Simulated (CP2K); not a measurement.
# Inner-shell spectrum of 1,3,5-trifluorobenzene, part 2 of 3

Aim: the absorption lines of gas-phase 1,3,5-trifluorobenzene (C K edge), atom by atom, and how they depend on functional, basis and the core-level correction.

CP2K 2026.2; core excitations of 1,3,5-trifluorobenzene by linear-response TDDFT with core-valence separation.

So far. Step 2 (Geometry): The optimisation converged. Bond lengths (Å): F1–C2 1.364, C2–C3 1.391, C2–C9 1.396, C3–C4 1.390, C4–F5 1.357, C4–C6 1.390, C6–C7 1.391, C7–F8 1.363, C7–C9 1.396, C–H 1.087.

**4. GW2X correction, C K edge**

Level of this step: core excitations by linear-response TDDFT with core-valence separation, all-electron GAPW, PBEh(45%), GW2X correction of the core level (CP2K).

Changed: GW2X switched on. The orbitals of the earlier run with this functional and basis are copied in, so most of the SCF is skipped.

Contents of run.inp:

```
&GLOBAL
  PROJECT mol
  RUN_TYPE ENERGY
  PRINT_LEVEL LOW
  PREFERRED_DIAG_LIBRARY SCALAPACK
&END GLOBAL
&FORCE_EVAL
  &DFT
    BASIS_SET_FILE_NAME EMSL_BASIS_SETS
    POTENTIAL_FILE_NAME POTENTIAL
    AUTO_BASIS RI_XAS MEDIUM
    CHARGE 0
    &MGRID
      CUTOFF 300
      REL_CUTOFF 50
      NGRIDS 5
    &END MGRID
    &QS
      METHOD GAPW
    &END QS
    &POISSON
      PERIODIC NONE
      PSOLVER WAVELET
    &END POISSON
    &SCF
      SCF_GUESS RESTART
      EPS_SCF 1.0E-07
      MAX_SCF 60
    &END SCF
    &XC
      &XC_FUNCTIONAL
        &HYB_GGA_XC_PBEH
          _BETA 0.45
        &END HYB_GGA_XC_PBEH
      &END XC_FUNCTIONAL
      &HF
        FRACTION 0.45
        &MEMORY
          MAX_MEMORY 6000
        &END MEMORY
      &END HF
    &END XC
    &XAS_TDP
      &DONOR_STATES
        DEFINE_EXCITED BY_INDEX
        ATOM_LIST 2 3
        STATE_TYPES 1s 1s
        N_SEARCH 9
        LOCALIZE
      &END DONOR_STATES
      TAMM_DANCOFF T
      N_EXCITED 30
      GRID C 150 200
      &KERNEL
        RI_REGION 3
        &XC_FUNCTIONAL
          &HYB_GGA_XC_PBEH
            _BETA 0.45
          &END HYB_GGA_XC_PBEH
        &END XC_FUNCTIONAL
        &EXACT_EXCHANGE
          FRACTION 0.45
        &END EXACT_EXCHANGE
      &END KERNEL
      &GW2X
      &END GW2X
    &END XAS_TDP
    &LOCALIZE
    &END LOCALIZE
  &END DFT
  &SUBSYS
    &CELL
      ABC 14 14 14
      PERIODIC NONE
    &END CELL
    &TOPOLOGY
      &CENTER_COORDINATES
      &END CENTER_COORDINATES
    &END TOPOLOGY
    &COORD
      F    -0.115505    2.731315    0.090889
      C    -0.070342    1.368489    0.042853
      C     1.185135    0.769324    0.039537
      C     1.212540   -0.620129   -0.001711
      F     2.419909   -1.240095    0.000796
      C     0.069794   -1.411085   -0.042851
      C    -1.150474   -0.743967   -0.042976
      F    -2.279936   -1.506144   -0.089264
      C    -1.264518    0.646919    0.002731
      H     2.097893    1.358489    0.067865
      H     0.127151   -2.495717   -0.074651
      H    -2.231645    1.142600    0.006782
    &END COORD
    &KIND F
      BASIS_SET aug-cc-pVDZ
      POTENTIAL ALL
    &END KIND
    &KIND C
      BASIS_SET aug-cc-pVDZ
      POTENTIAL ALL
    &END KIND
    &KIND H
      BASIS_SET aug-cc-pVDZ
      POTENTIAL ALL
    &END KIND
  &END SUBSYS
&END FORCE_EVAL
```

Command:

```sh
OMP_NUM_THREADS=2 cp2k.psmp -i run.inp -o run.out
```

Numbers of over 12 decimals in the logs are rounded to 6 here.

The program printed:

```text
 [... SCF ...]
 Total energy:                                              -529.492129
 [...]
  # Start of calculations for donor state of type 1s for atom   2 of kind C
    The following localized MO(s) have been associated with the donor state(s)
    based on the overlap with the components of a minimal STO basis:
                                             Spin   MO index     overlap(sum)
                                                1          4          0.98513
    The next best overlap for spin 1 is 0.00000 for MO with index    1
    Mulliken population analysis retricted to the associated MO(s) yields:
                                                  Spin  MO index     charge
                                                     1         4      0.984
    - GW2X correction for donor MO with spin  1 and MO index    4:
                             iteration                convergence (eV)
                                     1                       11.133147
                                     2                        2.105073
                                     3                        0.028739
                                     4                        0.000005
      Final GW2X shift for this donor MO (eV):   5.824721
    Calculations done:
    First singlet XAS excitation energy (eV):                289.497710
    Ionization potentials for XPS (GW2X):                    295.215329
  # Start of calculations for donor state of type 1s for atom   3 of kind C
    The following localized MO(s) have been associated with the donor state(s)
    based on the overlap with the components of a minimal STO basis:
                                             Spin   MO index     overlap(sum)
                                                1          8          0.98252
    The next best overlap for spin 1 is 0.00000 for MO with index    1
    Mulliken population analysis retricted to the associated MO(s) yields:
                                                  Spin  MO index     charge
                                                     1         8      0.981
    - GW2X correction for donor MO with spin  1 and MO index    8:
                             iteration                convergence (eV)
                                     1                       11.225673
                                     2                        2.045899
                                     3                        0.026601
                                     4                        0.000004
      Final GW2X shift for this donor MO (eV):   5.806991
    Calculations done:
    First singlet XAS excitation energy (eV):                287.711439
    Ionization potentials for XPS (GW2X):                    292.703379
  !===========================================================================!
  !     End of TDDFPT driven X-rays absorption spectroscopy calculations      !
  !===========================================================================!
 ENERGY| Total FORCE_EVAL ( QS ) energy [hartree]           -527.292943
```

Wall time 47 s (2 threads of Arm Neoverse V1, shared host); peak memory 3.2 GiB; 86 s of CPU time.

The closing ENERGY line (-527.293 Ha) differs from the SCF total energy (-529.492 Ha); it is printed after the GW2X step and isn't used here.

Against PBEh(45%) in aug-cc-pVDZ, the leading lines move by +5.83 eV (C2, to 289.50) and +5.81 eV (C3, to 287.71).

| atom | GW2X shift (eV) | core ionisation energy (eV) | leading line (eV) | term value (eV) |
| --- | --- | --- | --- | --- |
| C2 | 5.82 | 295.22 | 289.50 | 5.72 |
| C3 | 5.81 | 292.70 | 287.71 | 4.99 |

**5. Another functional, C K edge**

Changed: functional from PBEh(45%) to PBE0.

Contents of run.inp:

```
&GLOBAL
  PROJECT mol
  RUN_TYPE ENERGY
  PRINT_LEVEL LOW
  PREFERRED_DIAG_LIBRARY SCALAPACK
&END GLOBAL
&FORCE_EVAL
  &DFT
    BASIS_SET_FILE_NAME EMSL_BASIS_SETS
    POTENTIAL_FILE_NAME POTENTIAL
    AUTO_BASIS RI_XAS MEDIUM
    CHARGE 0
    &MGRID
      CUTOFF 300
      REL_CUTOFF 50
      NGRIDS 5
    &END MGRID
    &QS
      METHOD GAPW
    &END QS
    &POISSON
      PERIODIC NONE
      PSOLVER WAVELET
    &END POISSON
    &SCF
      SCF_GUESS ATOMIC
      EPS_SCF 1.0E-07
      MAX_SCF 60
    &END SCF
    &XC
      &XC_FUNCTIONAL
        &HYB_GGA_XC_PBEH
        &END HYB_GGA_XC_PBEH
      &END XC_FUNCTIONAL
      &HF
        FRACTION 0.25
        &MEMORY
          MAX_MEMORY 6000
        &END MEMORY
      &END HF
    &END XC
    &XAS_TDP
      &DONOR_STATES
        DEFINE_EXCITED BY_INDEX
        ATOM_LIST 2 3
        STATE_TYPES 1s 1s
        N_SEARCH 9
        LOCALIZE
      &END DONOR_STATES
      TAMM_DANCOFF T
      N_EXCITED 30
      GRID C 150 200
      &KERNEL
        RI_REGION 3
        &XC_FUNCTIONAL
          &HYB_GGA_XC_PBEH
          &END HYB_GGA_XC_PBEH
        &END XC_FUNCTIONAL
        &EXACT_EXCHANGE
          FRACTION 0.25
        &END EXACT_EXCHANGE
      &END KERNEL
    &END XAS_TDP
    &LOCALIZE
    &END LOCALIZE
  &END DFT
  &SUBSYS
    &CELL
      ABC 14 14 14
      PERIODIC NONE
    &END CELL
    &TOPOLOGY
      &CENTER_COORDINATES
      &END CENTER_COORDINATES
    &END TOPOLOGY
    &COORD
      F    -0.115505    2.731315    0.090889
      C    -0.070342    1.368489    0.042853
      C     1.185135    0.769324    0.039537
      C     1.212540   -0.620129   -0.001711
      F     2.419909   -1.240095    0.000796
      C     0.069794   -1.411085   -0.042851
      C    -1.150474   -0.743967   -0.042976
      F    -2.279936   -1.506144   -0.089264
      C    -1.264518    0.646919    0.002731
      H     2.097893    1.358489    0.067865
      H     0.127151   -2.495717   -0.074651
      H    -2.231645    1.142600    0.006782
    &END COORD
    &KIND F
      BASIS_SET aug-cc-pVDZ
      POTENTIAL ALL
    &END KIND
    &KIND C
      BASIS_SET aug-cc-pVDZ
      POTENTIAL ALL
    &END KIND
    &KIND H
      BASIS_SET aug-cc-pVDZ
      POTENTIAL ALL
    &END KIND
  &END SUBSYS
&END FORCE_EVAL
```

The program printed:

```text
 [... SCF ...]
 Total energy:                                              -529.475151
 [...]
  # Start of calculations for donor state of type 1s for atom   2 of kind C
    The following localized MO(s) have been associated with the donor state(s)
    based on the overlap with the components of a minimal STO basis:
                                             Spin   MO index     overlap(sum)
                                                1          4          0.98189
[...]
Mulliken population analysis retricted to the associated MO(s) yields:
                                                  Spin  MO index     charge
                                                     1         8      0.977
    Calculations done:
    First singlet XAS excitation energy (eV):                276.181099
  !===========================================================================!
  !     End of TDDFPT driven X-rays absorption spectroscopy calculations      !
  !===========================================================================!
 ENERGY| Total FORCE_EVAL ( QS ) energy [hartree]           -529.475151
```

Wall time 1.9 min (2 threads); peak memory 3 GiB; 3.4 min of CPU time.

Against PBEh(45%) in aug-cc-pVDZ, the leading lines move by -5.43 eV (C2, to 278.24) and -5.72 eV (C3, to 276.18); the strength of C2's goes from 0.0633 to 0.0501. The next line of C2 over the strength cut lies 2.23 eV higher, against 2.70.

**6. GW2X on another functional, C K edge**

Changed: functional from PBEh(45%) to PBE0 and GW2X switched on. The orbitals of the earlier run with this functional and basis are copied in, so most of the SCF is skipped.

Contents of run.inp:

```
&GLOBAL
  PROJECT mol
  RUN_TYPE ENERGY
  PRINT_LEVEL LOW
  PREFERRED_DIAG_LIBRARY SCALAPACK
&END GLOBAL
&FORCE_EVAL
  &DFT
    BASIS_SET_FILE_NAME EMSL_BASIS_SETS
    POTENTIAL_FILE_NAME POTENTIAL
    AUTO_BASIS RI_XAS MEDIUM
    CHARGE 0
    &MGRID
      CUTOFF 300
      REL_CUTOFF 50
      NGRIDS 5
    &END MGRID
    &QS
      METHOD GAPW
    &END QS
    &POISSON
      PERIODIC NONE
      PSOLVER WAVELET
    &END POISSON
    &SCF
      SCF_GUESS RESTART
      EPS_SCF 1.0E-07
      MAX_SCF 60
    &END SCF
    &XC
      &XC_FUNCTIONAL
        &HYB_GGA_XC_PBEH
        &END HYB_GGA_XC_PBEH
      &END XC_FUNCTIONAL
      &HF
        FRACTION 0.25
        &MEMORY
          MAX_MEMORY 6000
        &END MEMORY
      &END HF
    &END XC
    &XAS_TDP
      &DONOR_STATES
        DEFINE_EXCITED BY_INDEX
        ATOM_LIST 2 3
        STATE_TYPES 1s 1s
        N_SEARCH 9
        LOCALIZE
      &END DONOR_STATES
      TAMM_DANCOFF T
      N_EXCITED 30
      GRID C 150 200
      &KERNEL
        RI_REGION 3
        &XC_FUNCTIONAL
          &HYB_GGA_XC_PBEH
          &END HYB_GGA_XC_PBEH
        &END XC_FUNCTIONAL
        &EXACT_EXCHANGE
          FRACTION 0.25
        &END EXACT_EXCHANGE
      &END KERNEL
      &GW2X
      &END GW2X
    &END XAS_TDP
    &LOCALIZE
    &END LOCALIZE
  &END DFT
  &SUBSYS
    &CELL
      ABC 14 14 14
      PERIODIC NONE
    &END CELL
    &TOPOLOGY
      &CENTER_COORDINATES
      &END CENTER_COORDINATES
    &END TOPOLOGY
    &COORD
      F    -0.115505    2.731315    0.090889
      C    -0.070342    1.368489    0.042853
      C     1.185135    0.769324    0.039537
      C     1.212540   -0.620129   -0.001711
      F     2.419909   -1.240095    0.000796
      C     0.069794   -1.411085   -0.042851
      C    -1.150474   -0.743967   -0.042976
      F    -2.279936   -1.506144   -0.089264
      C    -1.264518    0.646919    0.002731
      H     2.097893    1.358489    0.067865
      H     0.127151   -2.495717   -0.074651
      H    -2.231645    1.142600    0.006782
    &END COORD
    &KIND F
      BASIS_SET aug-cc-pVDZ
      POTENTIAL ALL
    &END KIND
    &KIND C
      BASIS_SET aug-cc-pVDZ
      POTENTIAL ALL
    &END KIND
    &KIND H
      BASIS_SET aug-cc-pVDZ
      POTENTIAL ALL
    &END KIND
  &END SUBSYS
&END FORCE_EVAL
```

The program printed:

```text
 [... SCF ...]
 Total energy:                                              -529.475151
 [...]
  # Start of calculations for donor state of type 1s for atom   2 of kind C
    The following localized MO(s) have been associated with the donor state(s)
    based on the overlap with the components of a minimal STO basis:
                                             Spin   MO index     overlap(sum)
                                                1          4          0.98189
[...]
4                        0.000004
      Final GW2X shift for this donor MO (eV):  13.037467
    Calculations done:
    First singlet XAS excitation energy (eV):                289.218567
    Ionization potentials for XPS (GW2X):                    292.490206
  !===========================================================================!
  !     End of TDDFPT driven X-rays absorption spectroscopy calculations      !
  !===========================================================================!
 ENERGY| Total FORCE_EVAL ( QS ) energy [hartree]           -527.272127
```

The job ended after 51 s (2 threads; peak memory 3.2 GiB; 93 s of CPU time).

The closing ENERGY line (-527.272 Ha) differs from the SCF total energy (-529.475 Ha); it is printed after the GW2X step and isn't used here.

Against PBEh(45%) in aug-cc-pVDZ, the leading lines move by +7.61 eV (C2, to 291.28) and +7.32 eV (C3, to 289.22). The next line of C2 over the strength cut lies 2.23 eV higher, against 2.70.

| atom | GW2X shift (eV) | core ionisation energy (eV) | leading line (eV) | term value (eV) |
| --- | --- | --- | --- | --- |
| C2 | 13.04 | 294.89 | 291.28 | 3.61 |
| C3 | 13.04 | 292.49 | 289.22 | 3.27 |

**7. Another basis, C K edge**

Changed: basis from aug-cc-pVDZ to 6-31G*.

Contents of run.inp:

```
&GLOBAL
  PROJECT mol
  RUN_TYPE ENERGY
  PRINT_LEVEL LOW
  PREFERRED_DIAG_LIBRARY SCALAPACK
&END GLOBAL
&FORCE_EVAL
  &DFT
    BASIS_SET_FILE_NAME EMSL_BASIS_SETS
    POTENTIAL_FILE_NAME POTENTIAL
    AUTO_BASIS RI_XAS MEDIUM
    CHARGE 0
    &MGRID
      CUTOFF 300
      REL_CUTOFF 50
      NGRIDS 5
    &END MGRID
    &QS
      METHOD GAPW
    &END QS
    &POISSON
      PERIODIC NONE
      PSOLVER WAVELET
    &END POISSON
    &SCF
      SCF_GUESS ATOMIC
      EPS_SCF 1.0E-07
      MAX_SCF 60
    &END SCF
    &XC
      &XC_FUNCTIONAL
        &HYB_GGA_XC_PBEH
          _BETA 0.45
        &END HYB_GGA_XC_PBEH
      &END XC_FUNCTIONAL
      &HF
        FRACTION 0.45
        &MEMORY
          MAX_MEMORY 6000
        &END MEMORY
      &END HF
    &END XC
    &XAS_TDP
      &DONOR_STATES
        DEFINE_EXCITED BY_INDEX
        ATOM_LIST 2 3
        STATE_TYPES 1s 1s
        N_SEARCH 9
        LOCALIZE
      &END DONOR_STATES
      TAMM_DANCOFF T
      N_EXCITED 30
      GRID C 150 200
      &KERNEL
        RI_REGION 3
        &XC_FUNCTIONAL
          &HYB_GGA_XC_PBEH
            _BETA 0.45
          &END HYB_GGA_XC_PBEH
        &END XC_FUNCTIONAL
        &EXACT_EXCHANGE
          FRACTION 0.45
        &END EXACT_EXCHANGE
      &END KERNEL
    &END XAS_TDP
    &LOCALIZE
    &END LOCALIZE
  &END DFT
  &SUBSYS
    &CELL
      ABC 14 14 14
      PERIODIC NONE
    &END CELL
    &TOPOLOGY
      &CENTER_COORDINATES
      &END CENTER_COORDINATES
    &END TOPOLOGY
    &COORD
      F    -0.115505    2.731315    0.090889
      C    -0.070342    1.368489    0.042853
      C     1.185135    0.769324    0.039537
      C     1.212540   -0.620129   -0.001711
      F     2.419909   -1.240095    0.000796
      C     0.069794   -1.411085   -0.042851
      C    -1.150474   -0.743967   -0.042976
      F    -2.279936   -1.506144   -0.089264
      C    -1.264518    0.646919    0.002731
      H     2.097893    1.358489    0.067865
      H     0.127151   -2.495717   -0.074651
      H    -2.231645    1.142600    0.006782
    &END COORD
    &KIND F
      BASIS_SET 6-31G*
      POTENTIAL ALL
    &END KIND
    &KIND C
      BASIS_SET 6-31G*
      POTENTIAL ALL
    &END KIND
    &KIND H
      BASIS_SET 6-31G*
      POTENTIAL ALL
    &END KIND
  &END SUBSYS
&END FORCE_EVAL
```

The program printed:

```text
 [... SCF ...]
 Total energy:                                              -529.414809
 [...]
  # Start of calculations for donor state of type 1s for atom   2 of kind C
    The following localized MO(s) have been associated with the donor state(s)
    based on the overlap with the components of a minimal STO basis:
                                             Spin   MO index     overlap(sum)
                                                1          4          0.99796
[...]
Mulliken population analysis retricted to the associated MO(s) yields:
                                                  Spin  MO index     charge
                                                     1         8      0.998
    Calculations done:
    First singlet XAS excitation energy (eV):                281.911379
  !===========================================================================!
  !     End of TDDFPT driven X-rays absorption spectroscopy calculations      !
  !===========================================================================!
 ENERGY| Total FORCE_EVAL ( QS ) energy [hartree]           -529.414809
```

It took 48 s on 2 threads; peak memory 1.6 GiB; 75 s of CPU time.

Against PBEh(45%) in aug-cc-pVDZ, the leading lines move by +0.02 eV (C2, to 283.69) and +0.01 eV (C3, to 281.91). The next line of C2 over the strength cut lies 2.94 eV higher, against 2.70.

| atom | energy (eV) | states | strength, one atom |
| --- | --- | --- | --- |
| C2 (bonded to 2 C and F), 3 alike | 283.69 | 1 | 0.0635 |
|  | 286.63 | 1 | 0.0501 |
|  | 290.21 | 1 | 0.0143 |
|  | 290.81 | 1 | 0.0097 |
| C3 (bonded to 2 C and H), 3 alike | 281.91 | 1 | 0.0463 |
|  | 285.30 | 1 | 0.0163 |
|  | 287.53 | 1 | 0.0139 |
|  | 287.76 | 1 | 0.0070 |

(Part 2 of 3 ends here.)

[Banner, clock and machine lines of the logs are left out without a mark of their own.]

[Logs are printed without paths, hosts, clocks, repeated set-up lines and the standing remarks that a program may print on its own settings, such as how far it seeks lower states.]

[Hosts, paths, dates, database ids (printed as entryN), source tags and the programs' standing remarks are cut or masked in the printed files.]
